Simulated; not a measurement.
**Functionals and the couplings of HfNb in the B2 ordering**

Do a meta-GGA, a Hubbard U or exact exchange strengthen the electron–phonon matrix elements of HfNb in the B2 ordering?

Calculated with an electronic-structure code; DFT PBE, scalar-relativistic, plane waves, PAW, in the first sound run; inputs show where later runs differ.

The structure was built from a prototype and need not be the compound's stable phase.

## Step 1: Set-up

The structure is cubic, space group Pm-3m (No. 221). Conventional cell: a = 3.432 Å, b = 3.432 Å, c = 3.432 Å, α = 90.00°, β = 90.00°, γ = 90.00°. Nearest to Hf lie 8 Nb at 2.97 Å. Nb has 8 Hf at 2.97 Å nearest. Farther neighbours are not listed.

Structure file:

```cif
data_structure
_symmetry_space_group_name_H-M 'Pm-3m'
_symmetry_Int_Tables_number 221
_cell_length_a 3.4318
_cell_length_b 3.4318
_cell_length_c 3.4318
_cell_angle_alpha 90.000
_cell_angle_beta 90.000
_cell_angle_gamma 90.000
_cell_volume 40.42
loop_
_atom_site_label
_atom_site_type_symbol
_atom_site_symmetry_multiplicity
_atom_site_Wyckoff_symbol
_atom_site_fract_x
_atom_site_fract_y
_atom_site_fract_z
_atom_site_occupancy
Hf1 Hf 1 a 0.00000 0.00000 0.00000 1
Nb1 Nb 1 b 0.50000 0.50000 0.50000 1
```

## Step 2: Relaxing cell and atoms

The structure is brought to rest under this functional.

input.yaml reads:

```yaml
crystal:
  lattice:
    - [3.43175, 0.0, 0.0]
    - [0.0, 3.43175, 0.0]
    - [0.0, 0.0, 3.43175]
  atoms:
    - { symbol: Hf, position: [0.0, 0.0, 0.0] }
    - { symbol: Nb, position: [0.5, 0.5, 0.5] }
kpoints:
  mp_grid: { grid: [8, 8, 8] }
hamiltonian:
  xc: pbe
scf:
  occupations: { method: gaussian, width: 0.1 }
output:
  forces: true
  stress: true
  eigenvalues: true
relax:
  adjacent_minimum: "off"
  f_tol: 0.005
  max_steps: 80
  cell: { stress_tol: 0.05 }
```

Launch:

```
$ dft run input.yaml --threads 8 --pin off --max-ram 20480MiB --backend cpu --events-out ev --progress --plain --runs-dir out
```

Numbers of over 12 decimals in the logs are rounded to 6 here.

What it wrote:

```text
[the first part of the log is left out]
  E_hartree    = 2748.729729
  E_xc         = -475.827891
  E_vxc        = -479.407348  (∫ρ·V_xc dr)
  E_paw        = -10001.752405  (= ΣΔE_a)
  E_vpaw       = 1313.257438  (= ΣTr[D̂ρ^β])
  E_aug_tail   = 0.000006  (compensation charges beyond the density's cutoff)
  E_ewald      = -6186.050129
  E_smearing   = -0.019903  (= −TS)
  E_closure    = -0.000000  (closes the sum)
  Σ components = -20273.385057   (vs F -20273.385057, Δ=0.00e0)
--- Forces (eV/Å), atoms counted from 1 ---
  atom   1  Hf    -0.00000000     0.00000000     0.00000000
  atom   2  Nb     0.00000000    -0.00000000     0.00000000
  max |Σ_I F_I| component: 1.31e-29 eV/Å
--- Stress (GPa, compression-positive) ---
       -0.023720       0.000000       0.000000
        0.000000      -0.023720      -0.000000
        0.000000      -0.000000      -0.023720
  P = ⅓ Tr σ = -0.0237 GPa (-0.237 kbar)
--- Band table (eV; the first three rows and the last of 35) ---
  k-point 0: bands = ["-42.2707", "-35.3835", "-11.5935", "-11.5935", "-11.5935", "-10.6898", "-10.6898", "-10.6898", "7.7551", "7.7551", "7.7551", "7.7662", "7.7662", "7.7662", "7.7665", "12.3513", "15.7650", "15.7650", "19.7285", "19.7285", "19.7285", "22.7411", "22.7411", "25.3635"]
  k-point 1: bands = ["-42.2694", "-35.3822", "-11.5991", "-11.5697", "-11.5697", "-10.7458", "-10.7114", "-10.7114", "7.7531", "7.7563", "7.7563", "7.7622", "7.7652", "7.7667", "7.7667", "12.6571", "15.9325", "15.9921", "19.6792", "19.6792", "19.8601", "22.2551", "22.8962", "24.0580"]
  k-point 2: bands = ["-42.2663", "-35.3790", "-11.6067", "-11.5065", "-11.5065", "-10.8855", "-10.7694", "-10.7694", "7.7483", "7.7529", "7.7575", "7.7575", "7.7621", "7.7696", "7.7696", "13.5119", "16.4265", "16.4960", "19.6042", "19.6042", "20.2350", "21.1000", "22.5325", "22.5325"]
  k-point 34: bands = ["-42.2471", "-35.3495", "-11.5565", "-11.5565", "-11.5565", "-11.0662", "-11.0662", "-11.0662", "7.7528", "7.7539", "7.7539", "7.7539", "7.7725", "7.7725", "7.7725", "17.7576", "17.7576", "17.7576", "18.3875", "18.3875", "18.3875", "22.4717", "22.4717", "24.9466"]
--- Relaxed structure (3 steps of the walk, 2 accepted, 1 SCFs on fresh bases) ---
  F+E_penalty+E_count = -20273.38505661 eV   max|allowed force component| = 1.131e-29 eV/Å   (the final SCF, on the basis selected at the relaxed cell)
  cell:  # Å, volume = 40.0499 Å³
    - [3.421372, 0, 0]
    - [0, 3.421372, 0]
    - [0.0, 0, 3.421372]
  atoms:
    - { symbol: Hf, position: [0, 0, 0] }
    - { symbol: Nb, position: [0.5, 0.5, 0.5] }
```

It took 1.9 s on 8 threads of Arm Neoverse V1, shared host; peak memory 0.4 GiB.

Step by step:

| step | energy less that of the first step (eV) | largest force component (eV/Å) | pressure (GPa) | volume (Å³) |
| --- | --- | --- | --- | --- |
| 1 | 0.0000 | 0.0000 | -1.20 | 40.42 |
| 2 | 0.0032 | 0.0000 | 2.31 | 39.36 |
| 3 | -0.0015 | 0.0000 | -0.02 | 40.05 |
| 4 | -0.0014 | 0.0000 | -0.02 | 40.05 |

The log counts 1 steps on a newly chosen plane-wave basis, not all of them marked here; energy and pressure can jump at such steps. Relaxation step 2 was tried and not accepted.

| conventional cell, symmetrised | before | after | change |
| --- | --- | --- | --- |
| a (Å) | 3.432 | 3.421 | -0.3 % |
| b (Å) | 3.432 | 3.421 | -0.3 % |
| c (Å) | 3.432 | 3.421 | -0.3 % |
| volume (Å³/atom) | 20.21 | 20.02 | -0.9 % |

The relaxed structure:

```
Hf Nb
1.0
     3.42137    0.00000    0.00000
     0.00000    3.42137    0.00000
     0.00000    0.00000    3.42137
Hf Nb
1 1
Cartesian
  0.0000 0.0000 0.0000
  1.7107 1.7107 1.7107
```

This step gave:

```yaml
pressure: -0.02372 GPa
volume_per_atom: 20.02 Å³/atom
metallic_on_mesh: yes
gap_on_the_k_mesh: 0 eV
```

The largest force is now zero by symmetry and the largest stress component 0.024 GPa, small enough for phonons.

## Step 3: Couplings at the supercell's wavevectors: Gaussian smearing of 0.3 eV

Displaced supercells give the couplings at their own wavevectors under any functional, without linear response.

input.yaml reads:

```yaml
crystal:
  lattice:
    - [3.4213721352, 0.0, 0.0]
    - [0.0, 3.4213721352, 0.0]
    - [0.0, 0.0, 3.4213721352]
  atoms:
    - { symbol: Hf, position: [0.0, 0.0, 0.0] }
    - { symbol: Nb, position: [0.5, 0.5, 0.5] }
kpoints:
  mp_grid: { grid: [8, 8, 8] }
hamiltonian:
  xc: pbe
scf:
  occupations: { method: gaussian, width: 0.3 }
output:
  eigenvalues: true
phonons:
  method: fd
  supercell: [2, 2, 2]
  temperatures: { t_max: 1000, t_step: 50 }
  qpath:
    path:
      - [[0.0, 0.0, 0.0], [0.0, 0.5, 0.0], [0.5, 0.5, 0.0], [0.0, 0.0, 0.0], [0.5, 0.5, 0.5], [0.0, 0.5, 0.0]]
      - [[0.5, 0.5, 0.5], [0.5, 0.5, 0.0]]
    npoints: 10
  commensurate_couplings: { mesh: [16, 16, 16] }
```

What it wrote:

```text
[...]
Crystal: 16 atoms, lattice volume = 320.399 Å³
Basis set: ecut = 420 eV, 6235 PW (Γ), exchange–correlation on 96×96×96 points (8 copies of the dense FFT grid, shifted against one another)
Bands: 192, of which v1, the nominal top of the filled ones, is band 156 counted from 1 (155 counted from 0)
Symmetry: 384 space group operations
k-points: 10 of 64
[...]
SCF iter   1: F=—  HF=-162187.692630 eV  |F-HF|=—  |Δ(HF+E_count)|=         —  Δρ=1.03e-7  dr2=5.63e-11  ethr=1.00e-12  ⟨swp⟩=3.0  Hψ=4879  notcnv=0
[...]
SCF iter   2: F=-162187.692630 eV  HF=-162187.692630 eV  |F-HF|=0.00e0  |Δ(HF+E_count)|=  5.82e-11  Δρ=6.14e-8  dr2=1.75e-11  ethr=1.00e-12  ⟨swp⟩=3.5  Hψ=5219  notcnv=0
SCF 1 converged in 2 iterations: F = -162187.692630 eV  dr2 = 1.75e-11
[...]
Crystal: 2 atoms, lattice volume = 40.050 Å³
Basis set: ecut = 420 eV, 751 PW (Γ), exchange–correlation on 48×48×48 points (8 copies of the dense FFT grid, shifted against one another)
Bands: 24, of which v1, the nominal top of the filled ones, is band 20 counted from 1 (19 counted from 0)
Symmetry: 48 space group operations
k-points: 35 of 512
[...]
SCF iter   1: F=—  HF=-20273.462077 eV  |F-HF|=—  |Δ(HF+E_count)|=         —  Δρ=4.01e-3  dr2=9.65e-3  ethr=1.77e-3  ⟨swp⟩=4.3  Hψ=2910  notcnv=0
[...]
SCF iter   9: F=-20273.461579 eV  HF=-20273.461579 eV  |F-HF|=3.64e-12  |Δ(HF+E_count)|=  1.64e-10  Δρ=1.56e-7  dr2=5.37e-12  ethr=1.00e-12  ⟨swp⟩=3.2  Hψ=2244  notcnv=0
SCF 2 converged in 9 iterations: F = -20273.461579 eV  dr2 = 5.37e-12
[...]
NSCF: frozen V_eff on 165 k-points
phonons: the bands overlap, so this run is a metal and interpolates without the dipole-dipole term. If the crystal is really an insulator or semiconductor, its LO-TO splitting is missing
Symmetry: 6 space group operations
k-points: 13 of 64 (time reversal used)
iter 1 solved again at ethr=9.46e-8 eV; its pass at ethr=3.10e-3 eV (dr2=2.95e-4 eV) is discarded
[...]
SCF iter   8: F=-162187.692611 eV  HF=-162187.692611 eV  |F-HF|=2.91e-11  |Δ(HF+E_count)|=    0.00e0  Δρ=2.02e-8  dr2=1.22e-12  ethr=1.00e-12  ⟨swp⟩=5.6  Hψ=11233  notcnv=0
SCF 3 converged in 8 iterations: F = -162187.692611 eV  dr2 = 1.22e-12
[...]
SCF iter   9: F=-162187.692618 eV  HF=-162187.692618 eV  |F-HF|=5.82e-11  |Δ(HF+E_count)|=    0.00e0  Δρ=1.70e-8  dr2=8.34e-13  ethr=1.00e-12  ⟨swp⟩=5.4  Hψ=10028  notcnv=0
SCF 4 converged in 9 iterations: F = -162187.692618 eV  dr2 = 8.34e-13
[...]
SCF converged after 2 iterations
Free energy (F): -162187.692630 eV
[...]
Internal energy: -162186.352476 eV  (E = F + TS)
E sigma→0 (E₀):  -162187.022553 eV
Entropy (-TS):   -1.340154 eV (-83.760 meV/atom)
Fermi energy:    18.887443 eV
[...]
--- Band table (eV; the first three rows and the last of 10) ---
  k-point 0: bands = [... 152 lower, 18.8062, 19.7066, 19.7066, 19.7066, 19.7066, 19.7066, 19.7066, 19.7359, ... 32 higher]
  k-point 1: bands = [... 152 lower, 19.2827, 19.2827, 19.6343, 19.6343, 19.6865, 19.6865, 19.7018, 19.7018, ... 32 higher]
  k-point 2: bands = [... 152 lower, 18.6720, 18.6720, 18.8995, 18.8995, 18.8995, 18.8995, 19.4612, 19.4612, ... 32 higher]
  k-point 9: bands = [... 152 lower, 18.2549, 18.2549, 18.2549, 18.2549, 18.2549, 18.2549, 18.2549, 18.2549, ... 32 higher]
--- Phonons: 2 displaced members + reference (amplitude 0.0025 Å, Σ member SCF iterations 17) ---
  symmetry images taken by strict's conditions (phonons.symmetry_images: auto; settled by the electron–phonon couplings asked for (phonons.commensurate_couplings))
  ASR residual: 9.401e-5 → 0.000e0 eV/Å²; symmetrization residual: 4.646e-6 eV/Å²
  largest component of a force at the reference: 1.0e-27 eV/Å
  ASR residual per site (eV/Å²): 9.40e-5 1.41e-5
  Γ frequencies (cm⁻¹): 0.00 0.00 0.00 161.03 161.03 161.03
  density of states and harmonic sums: on the 18×18×18 q-mesh, interpolated from the force constants of a 2×2×2 supercell (no non-analytic term)
  largest difference from the sums on the solved wave vectors: F 2.43e-1 eV, S 3.19e-4 and C_V 7.74e-5 eV/K
  zero-point energy: 0.033920 eV/cell   skipped modes (ω ≤ 0): 66, of them read as no rigid motion or as one in doubt: 63 (2.500e-1 modes/cell left out, lowest -57.44 cm⁻¹)   left out of the sums: 4.18e-2 of the cell's modes: C_V's classical limit lies that fraction below 3 k_B per atom; for a crystal, a wire or a layer, F and S can be off by more, and a phonons.interpolated_qmesh denser along its periods is the remedy for the sampling
--- Electron–phonon couplings at the supercell's wavevectors ---
  state of the undisplaced supercell: not shown to be the lowest
  width 0.196 eV: 1.9156 states/eV per spin and cell of the deck; 3.8 effective pairs of levels carry the sum of the wavevector with the fewest (too few for a mean over the Fermi surface: type a denser kpoints.mp_grid, or phonons.commensurate_couplings.mesh where the run serves it)
[...]
the sum of the mean-square elements of a wavevector's modes changes by up to 42 % from one width to the next
  largest symmetry spillage (the part of a state that a symmetry operation carries out of the states read, times the state's relative weight): 3.7e-15; largest part of a state at the Fermi level at other wavevectors: 4.0e-15; largest part that the displaced supercells' bands leave out of one (if empty, times its weight): 1.6e-6; largest element of a rigid motion over the largest of one site's: 7.2e-16
--- Electron–phonon couplings at the supercell's wavevectors, on the mesh [16, 16, 16] ---
  state of the deck's cell: not shown to be the lowest (behind its own solve no lower one is searched for)
  the Fermi level of this mesh's own levels, counted from the SCF's: -0.0050 eV
[...]
```

It took 36 s on 8 threads; peak memory 2.8 GiB.

Numbers from this step:

```
share of imaginary modes in the plain interpolation between solved wavevectors : 0.0403
highest frequency, solved or plainly interpolated                              : 161 cm⁻¹
```

At the supercell's wavevectors; few wavevectors, no converged lambda. Couplings at the supercell's wavevectors:

| channel | q1 | q2 | q3 | star | mode | omega (meV) | lambda, width 0.196 eV | lambda, width 0.393 eV | <D²> (eV/Å)², width 0.196 eV | <D²> (eV/Å)², width 0.393 eV |
| --- | --- | --- | --- | --- | --- | --- | --- | --- | --- | --- |
| 1 | 0 | 0 | 0 | 1 | 4 | 19.97 | 0.1037 | 0.1088 | 0.3476 | 0.4934 |
| 1 | 0 | 0 | 0 | 1 | 5 | 19.97 | 0.1037 | 0.1088 | 0.3476 | 0.4934 |
| 1 | 0 | 0 | 0 | 1 | 6 | 19.97 | 0.1037 | 0.1088 | 0.3476 | 0.4934 |
| 1 | 0 | 0 | 0.5 | 3 | 1 | 10.68 | 0.1503 | 0.1449 | 0.298 | 0.3651 |
| 1 | 0 | 0 | 0.5 | 3 | 2 | 10.68 | 0.1503 | 0.1449 | 0.298 | 0.3651 |
| 1 | 0 | 0 | 0.5 | 3 | 3 | 13.09 | 0.6395 | 0.4626 | 0.9915 | 0.912 |
| 1 | 0 | 0 | 0.5 | 3 | 4 | 14.14 | 0.1666 | 0.1335 | 0.5793 | 0.5903 |
| 1 | 0 | 0 | 0.5 | 3 | 5 | 14.94 | 0.21 | 0.1922 | 0.4243 | 0.494 |
| 1 | 0 | 0 | 0.5 | 3 | 6 | 14.94 | 0.21 | 0.1922 | 0.4243 | 0.494 |
| 1 | 0 | 0.5 | 0.5 | 3 | 1 | -7.122 | - | - | 0.9326 | 0.8832 |
| 1 | 0 | 0.5 | 0.5 | 3 | 2 | -7.122 | - | - | 0.9326 | 0.8832 |
| 1 | 0 | 0.5 | 0.5 | 3 | 3 | 12.67 | 0.1873 | 0.1298 | 0.5351 | 0.4499 |
| 1 | 0 | 0.5 | 0.5 | 3 | 4 | 13.55 | 0.4804 | 0.4016 | 1.296 | 1.314 |
| 1 | 0 | 0.5 | 0.5 | 3 | 5 | 13.55 | 0.4804 | 0.4016 | 1.296 | 1.314 |
| 1 | 0 | 0.5 | 0.5 | 3 | 6 | 18.61 | 0.1563 | 0.1408 | 0.5014 | 0.5477 |
| 1 | 0.5 | 0.5 | 0.5 | 1 | 1 | 7.551 | 2.323 | 1.844 | 1.295 | 1.199 |
| 1 | 0.5 | 0.5 | 0.5 | 1 | 2 | 7.551 | 2.323 | 1.844 | 1.295 | 1.199 |
| 1 | 0.5 | 0.5 | 0.5 | 1 | 3 | 7.551 | 2.323 | 1.844 | 1.295 | 1.199 |
| 1 | 0.5 | 0.5 | 0.5 | 1 | 4 | 11.63 | 0.2866 | 0.2554 | 0.7277 | 0.7563 |
| 1 | 0.5 | 0.5 | 0.5 | 1 | 5 | 11.63 | 0.2866 | 0.2554 | 0.7277 | 0.7563 |
| 1 | 0.5 | 0.5 | 0.5 | 1 | 6 | 11.63 | 0.2866 | 0.2554 | 0.7277 | 0.7563 |

At the supercell's wavevectors; few wavevectors, no converged lambda. The same on a denser k mesh:

| channel | q1 | q2 | q3 | star | mode | omega (meV) | lambda, width 0.196 eV | lambda, width 0.393 eV | <D²> (eV/Å)², width 0.196 eV | <D²> (eV/Å)², width 0.393 eV |
| --- | --- | --- | --- | --- | --- | --- | --- | --- | --- | --- |
| 1 | 0 | 0 | 0 | 1 | 4 | 19.97 | 0.08916 | 0.09548 | 0.2834 | 0.4357 |
| 1 | 0 | 0 | 0 | 1 | 5 | 19.97 | 0.08916 | 0.09548 | 0.2834 | 0.4357 |
| 1 | 0 | 0 | 0 | 1 | 6 | 19.97 | 0.08916 | 0.09548 | 0.2834 | 0.4357 |
| 1 | 0 | 0 | 0.5 | 3 | 1 | 10.68 | 0.1676 | 0.1502 | 0.3506 | 0.3862 |
| 1 | 0 | 0 | 0.5 | 3 | 2 | 10.68 | 0.1676 | 0.1502 | 0.3506 | 0.3862 |
| 1 | 0 | 0 | 0.5 | 3 | 3 | 13.09 | 0.525 | 0.4297 | 0.8588 | 0.8642 |
| 1 | 0 | 0 | 0.5 | 3 | 4 | 14.14 | 0.1461 | 0.1289 | 0.5361 | 0.5817 |
| 1 | 0 | 0 | 0.5 | 3 | 5 | 14.94 | 0.2117 | 0.1947 | 0.4513 | 0.5103 |
| 1 | 0 | 0 | 0.5 | 3 | 6 | 14.94 | 0.2117 | 0.1947 | 0.4513 | 0.5103 |
| 1 | 0 | 0.5 | 0.5 | 3 | 1 | -7.122 | - | - | 0.9085 | 0.8827 |
| 1 | 0 | 0.5 | 0.5 | 3 | 2 | -7.122 | - | - | 0.9085 | 0.8827 |
| 1 | 0 | 0.5 | 0.5 | 3 | 3 | 12.67 | 0.1769 | 0.1269 | 0.5097 | 0.4423 |
| 1 | 0 | 0.5 | 0.5 | 3 | 4 | 13.55 | 0.4949 | 0.3968 | 1.347 | 1.306 |
| 1 | 0 | 0.5 | 0.5 | 3 | 5 | 13.55 | 0.4949 | 0.3968 | 1.347 | 1.306 |
| 1 | 0 | 0.5 | 0.5 | 3 | 6 | 18.61 | 0.1581 | 0.1393 | 0.5116 | 0.5453 |
| 1 | 0.5 | 0.5 | 0.5 | 1 | 1 | 7.551 | 2.321 | 1.855 | 1.193 | 1.202 |
| 1 | 0.5 | 0.5 | 0.5 | 1 | 2 | 7.551 | 2.321 | 1.855 | 1.193 | 1.202 |
| 1 | 0.5 | 0.5 | 0.5 | 1 | 3 | 7.551 | 2.321 | 1.855 | 1.193 | 1.202 |
| 1 | 0.5 | 0.5 | 0.5 | 1 | 4 | 11.63 | 0.3359 | 0.2611 | 0.7861 | 0.7704 |
| 1 | 0.5 | 0.5 | 0.5 | 1 | 5 | 11.63 | 0.3359 | 0.2611 | 0.7861 | 0.7704 |
| 1 | 0.5 | 0.5 | 0.5 | 1 | 6 | 11.63 | 0.3359 | 0.2611 | 0.7861 | 0.7704 |

Among the solved wavevectors the lowest mode, translations apart, is -57.4 cm⁻¹, imaginary.

(Continued in part 2 of 2.)

[Logs are printed without paths, hosts, clocks, repeated set-up lines and the standing remarks that a program may print on its own settings, such as how far it seeks lower states.]

[Hosts, paths, dates, database ids (printed as entryN), source tags and the programs' standing remarks are cut or masked in the printed files.]
